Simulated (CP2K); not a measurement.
# Core excitations of cyclopentanone, part 3 of 3

Aim: the absorption lines of gas-phase cyclopentanone (C K edge), atom by atom, and how they depend on functional, basis and the core-level correction.

CP2K 2026.2; core excitations of cyclopentanone by linear-response TDDFT with core-valence separation.

So far. Step 6 (GW2X on another functional, C K edge): Against PBEh(45%) in aug-cc-pVDZ, the leading lines move by +8.54 eV (C2, to 290.33) and +6.58 eV (C3, to 290.62). For C4 the rule picks another line of the list in the two runs, so no shift is given. The next line of C2 over the strength cut lies 4.82 eV higher, against 6.40.

## 8. Scalar relativity, C K edge

Level of this step: core excitations by linear-response TDDFT with core-valence separation, all-electron GAPW, PBEh(45%) (CP2K).

Changed: relativity from none to ZORA.

Input file run.inp:

```
&GLOBAL
  PROJECT mol
  RUN_TYPE ENERGY
  PRINT_LEVEL LOW
  PREFERRED_DIAG_LIBRARY SCALAPACK
&END GLOBAL
&FORCE_EVAL
  &DFT
    BASIS_SET_FILE_NAME EMSL_BASIS_SETS
    POTENTIAL_FILE_NAME POTENTIAL
    AUTO_BASIS RI_XAS MEDIUM
    CHARGE 0
    &MGRID
      CUTOFF 300
      REL_CUTOFF 50
      NGRIDS 5
    &END MGRID
    &QS
      METHOD GAPW
    &END QS
    &POISSON
      PERIODIC NONE
      PSOLVER WAVELET
    &END POISSON
    &SCF
      SCF_GUESS ATOMIC
      EPS_SCF 1.0E-07
      MAX_SCF 60
    &END SCF
    &RELATIVISTIC
      METHOD ZORA
      ZORA_TYPE MP
      TRANSFORMATION ATOM
    &END RELATIVISTIC
    &XC
      &XC_FUNCTIONAL
        &HYB_GGA_XC_PBEH
          _BETA 0.45
        &END HYB_GGA_XC_PBEH
      &END XC_FUNCTIONAL
      &HF
        FRACTION 0.45
        &MEMORY
          MAX_MEMORY 6000
        &END MEMORY
      &END HF
    &END XC
    &XAS_TDP
      &DONOR_STATES
        DEFINE_EXCITED BY_INDEX
        ATOM_LIST 2 3 4
        STATE_TYPES 1s 1s 1s
        N_SEARCH 6
        LOCALIZE
      &END DONOR_STATES
      TAMM_DANCOFF T
      N_EXCITED 30
      GRID C 150 200
      &KERNEL
        RI_REGION 3
        &XC_FUNCTIONAL
          &HYB_GGA_XC_PBEH
            _BETA 0.45
          &END HYB_GGA_XC_PBEH
        &END XC_FUNCTIONAL
        &EXACT_EXCHANGE
          FRACTION 0.45
        &END EXACT_EXCHANGE
      &END KERNEL
    &END XAS_TDP
    &LOCALIZE
    &END LOCALIZE
  &END DFT
  &SUBSYS
    &CELL
      ABC 13 13 13
      PERIODIC NONE
    &END CELL
    &TOPOLOGY
      &CENTER_COORDINATES
      &END CENTER_COORDINATES
    &END TOPOLOGY
    &COORD
      O     1.104271    2.293343   -0.405171
      C     0.580792    1.207612   -0.214615
      C     1.318711   -0.122635   -0.041061
      C     0.223660   -1.195747   -0.126074
      C    -1.035717   -0.488974    0.426733
      C    -0.923545    0.945551   -0.108573
      H     2.135938   -0.215701   -0.766813
      H     1.783004   -0.104318    0.959603
      H     0.470036   -2.111735    0.425114
      H     0.059602   -1.481999   -1.175990
      H    -1.002906   -0.480826    1.527024
      H    -1.965665   -0.991629    0.133601
      H    -1.336234    1.026525   -1.128323
      H    -1.411949    1.720533    0.494547
    &END COORD
    &KIND O
      BASIS_SET aug-cc-pVDZ
      POTENTIAL ALL
    &END KIND
    &KIND C
      BASIS_SET aug-cc-pVDZ
      POTENTIAL ALL
    &END KIND
    &KIND H
      BASIS_SET aug-cc-pVDZ
      POTENTIAL ALL
    &END KIND
  &END SUBSYS
&END FORCE_EVAL
```

The run is started by

```
OMP_NUM_THREADS=2 cp2k.psmp -i run.inp -o run.out
```

Numbers of over 12 decimals in the logs are rounded to 6 here.

The log of the run:

```text
 [... SCF ...]
 Total energy:                                              -270.497789
 [...]
  # Start of calculations for donor state of type 1s for atom   3 of kind C
    The following localized MO(s) have been associated with the donor state(s)
    based on the overlap with the components of a minimal STO basis:
                                             Spin   MO index     overlap(sum)
                                                1          6          0.98453
[...]
Mulliken population analysis retricted to the associated MO(s) yields:
                                                  Spin  MO index     charge
                                                     1         2      0.989
    Calculations done:
    First singlet XAS excitation energy (eV):                282.098173
  !===========================================================================!
  !     End of TDDFPT driven X-rays absorption spectroscopy calculations      !
  !===========================================================================!
 ENERGY| Total FORCE_EVAL ( QS ) energy [hartree]           -270.497789
```

Run time: 90 s. Hardware: 2 threads of Arm Neoverse V2, shared host; peak memory 2.3 GiB.

Against PBEh(45%) in aug-cc-pVDZ, the leading lines move by +0.31 eV (C2, to 282.10), +0.29 eV (C3, to 284.33) and +0.30 eV (C4, to 284.25). The next line of C2 over the strength cut lies 6.51 eV higher, against 6.40.

## 9. Another input, C K edge

In this try the input is made faulty on purpose, to show what that does.

Input file run.inp:

```
&GLOBAL
  PROJECT mol
  RUN_TYPE ENERGY
  PRINT_LEVEL LOW
  PREFERRED_DIAG_LIBRARY SCALAPACK
&END GLOBAL
&FORCE_EVAL
  &DFT
    BASIS_SET_FILE_NAME EMSL_BASIS_SETS
    POTENTIAL_FILE_NAME POTENTIAL
    AUTO_BASIS RI_XAS MEDIUM
    CHARGE 0
    &MGRID
      CUTOFF 300
      REL_CUTOFF 50
      NGRIDS 5
    &END MGRID
    &QS
      METHOD GAPW
    &END QS
    &POISSON
      PERIODIC NONE
      PSOLVER WAVELET
    &END POISSON
    &SCF
      SCF_GUESS RESTART
      EPS_SCF 1.0E-07
      MAX_SCF 60
    &END SCF
    &XC
      &XC_FUNCTIONAL
        &HYB_GGA_XC_PBEH
          _BETA 0.45
        &END HYB_GGA_XC_PBEH
      &END XC_FUNCTIONAL
      &HF
        FRACTION 0.45
        &MEMORY
          MAX_MEMORY 6000
        &END MEMORY
      &END HF
    &END XC
    &XAS_TDP
      &DONOR_STATES
        DEFINE_EXCITED BY_INDEX
        ATOM_LIST 2 3 4
        STATE_TYPES 1s 1s 1s
        N_SEARCH 6
      &END DONOR_STATES
      TAMM_DANCOFF T
      N_EXCITED 30
      GRID C 150 200
      &KERNEL
        RI_REGION 3
        &XC_FUNCTIONAL
          &HYB_GGA_XC_PBEH
            _BETA 0.45
          &END HYB_GGA_XC_PBEH
        &END XC_FUNCTIONAL
        &EXACT_EXCHANGE
          FRACTION 0.45
        &END EXACT_EXCHANGE
      &END KERNEL
    &END XAS_TDP
  &END DFT
  &SUBSYS
    &CELL
      ABC 13 13 13
      PERIODIC NONE
    &END CELL
    &TOPOLOGY
      &CENTER_COORDINATES
      &END CENTER_COORDINATES
    &END TOPOLOGY
    &COORD
      O     1.104271    2.293343   -0.405171
      C     0.580792    1.207612   -0.214615
      C     1.318711   -0.122635   -0.041061
      C     0.223660   -1.195747   -0.126074
      C    -1.035717   -0.488974    0.426733
      C    -0.923545    0.945551   -0.108573
      H     2.135938   -0.215701   -0.766813
      H     1.783004   -0.104318    0.959603
      H     0.470036   -2.111735    0.425114
      H     0.059602   -1.481999   -1.175990
      H    -1.002906   -0.480826    1.527024
      H    -1.965665   -0.991629    0.133601
      H    -1.336234    1.026525   -1.128323
      H    -1.411949    1.720533    0.494547
    &END COORD
    &KIND O
      BASIS_SET aug-cc-pVDZ
      POTENTIAL ALL
    &END KIND
    &KIND C
      BASIS_SET aug-cc-pVDZ
      POTENTIAL ALL
    &END KIND
    &KIND H
      BASIS_SET aug-cc-pVDZ
      POTENTIAL ALL
    &END KIND
  &END SUBSYS
&END FORCE_EVAL
```

The log of the run:

```text
 [... SCF ...]
 Total energy:                                              -270.322485
 [...]
  # Start of calculations for donor state of type 1s for atom   3 of kind C
    The following canonical MO(s) have been associated with the donor state(s)
    based on the overlap with the components of a minimal STO basis:
                                             Spin   MO index     overlap(sum)
                                                1          6          0.94315
[...]
Mulliken population analysis retricted to the associated MO(s) yields:
                                                  Spin  MO index     charge
                                                     1         2      0.996
    Calculations done:
    First singlet XAS excitation energy (eV):                281.787789
  !===========================================================================!
  !     End of TDDFPT driven X-rays absorption spectroscopy calculations      !
  !===========================================================================!
 ENERGY| Total FORCE_EVAL ( QS ) energy [hartree]           -270.322485
```

Run time: 31 s. Hardware: 2 threads; peak memory 2.2 GiB; 57 s of CPU time.

The input has a fault: the core orbitals of equivalent atoms are not localised. Against PBEh(45%) in aug-cc-pVDZ, the leading lines move by 0.00 eV (C2, to 281.79) and +0.27 eV (C3, to 284.31). For C4 the rule picks another line of the list in the two runs, so no shift is given.

The donor orbital has only 59 % of its charge on the excited atom.

```
                               atom  energy (eV)  states  strength, one atom
           C2 (bonded to 2 C and O)       281.79       1              0.0706
                                          288.19       1              0.0015
                                          288.31       1              0.0045
                                          288.57       1              0.0040
C3 (bonded to 2 C and 2 H), 2 alike       284.31       1              0.0065
                                          285.01       1              0.0106
                                          285.24       1              0.0041
                                          285.88       1              0.0043
C4 (bonded to 2 C and 2 H), 2 alike       285.06       1              0.0027
                                          285.75       1              0.0016
                                          286.56       1              0.0020
                                          288.08       1              0.0045
```

## 10. The C K edge level by level

```
           level  exact exchange (%)  C2 (eV)  C3 (eV)  C4 (eV)
            PBE0                  25   276.78   277.45   277.39
       PBEh(45%)                  45   281.79   284.04  283.95*
     PBE0 + GW2X                  25   290.33   290.62   290.54
PBEh(45%) + GW2X                  45   288.18   290.02  289.92*
```

Leading lines; a star marks one with a weaker line over the strength cut below it.

## 11. Results

```yaml
c_1s_ionisation_energy_pbeh_45_gw2x: C2 294.85, C3 292.11 and C4 292.13 eV
c_k_edge_leading_lines_pbeh_45_gw2x: C2 288.18 eV, C3 290.02 eV and C4 289.92 eV
```

ZORA raises the C K line by 0.31 eV in this basis. With GW2X the ionisation energy of C2 follows the functional less (294.51 and 294.85 eV) than the term value does (4.18 and 6.67 eV). At the C K edge the leading line of C2 moves from 276.8 eV (PBE0) to 281.8 eV (PBEh(45%)); with GW2X it lies at 290.3 eV (PBE0) and 288.2 eV (PBEh(45%)). At PBEh(45%) + GW2X the leading lines run from C2 (bonded to 2 C and O) to C3 (bonded to 2 C and 2 H) over 1.84 eV. Lines are vertical, at one geometry, with no vibrational structure. GW2X ionisation energies and lines can be off by 1 to 2 eV either way, and a good line position may hide errors that cancel. These values hold no scalar relativity, about 0.1 eV for C 1s. Rydberg lines, and the discretised continuum above threshold, depend on the basis and the box.

[Banner, clock and machine lines of the logs are left out without a mark of their own.]

[Logs are printed without paths, hosts, clocks, repeated set-up lines and the standing remarks that a program may print on its own settings, such as how far it seeks lower states.]

[Hosts, paths, dates, database ids (printed as entryN), source tags and the programs' standing remarks are cut or masked in the printed files.]
